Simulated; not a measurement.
# Calculated records

```
! title: Be chain started as a zigzag under tension and compression
! method: DFT PBE, plane waves, PAW; relaxation at a fixed period (and 2 further levels or steps)
! program: unnamed code
! settings of one run: stretch 1.3, cutoff 420 eV, 1×1×29 k-mesh, Fermi-Dirac occupations, smearing width 0.05 eV, collinear spin, starting moments 0.5 0.5 μB
! cost: 20 runs, 4.7 min in all on 4 threads of Arm Neoverse V2, shared host (the runs of this entry)
! notes: The run is spin-polarised, with a total moment of 0.44 μB a cell (absolute 0.44). Values taken over the cell’s volume include its vacuum. No search over magnetic orders was made; another may lie lower.
! relaxed cell length: 2.160 Å
! conductance at period × 0.88: 3.50 G₀
! conductance at period × 1.0: 3.00 G₀
! conductance at period × 1.13: 2.99 G₀
! conductance at period × 1.3: 1.58 G₀
! absolute moment at period × 0.88: 0.265 μB
! absolute moment at period × 1.0: 0 μB
! absolute moment at period × 1.3: 0.439 μB
CELL_PARAMETERS angstrom
9.00000 0.00000 0.00000
0.00000 7.50000 0.00000
0.00000 0.00000 2.80763
ATOMIC_POSITIONS crystal
Be 0.41427 0.50000 0.00000
Be 0.58573 0.50000 0.50000
```

[Logs are printed without paths, hosts, clocks, repeated set-up lines and the standing remarks that a program may print on its own settings, such as how far it seeks lower states.]

[Hosts, paths, dates, database ids (printed as entryN), source tags and the programs' standing remarks are cut or masked in the printed files.]
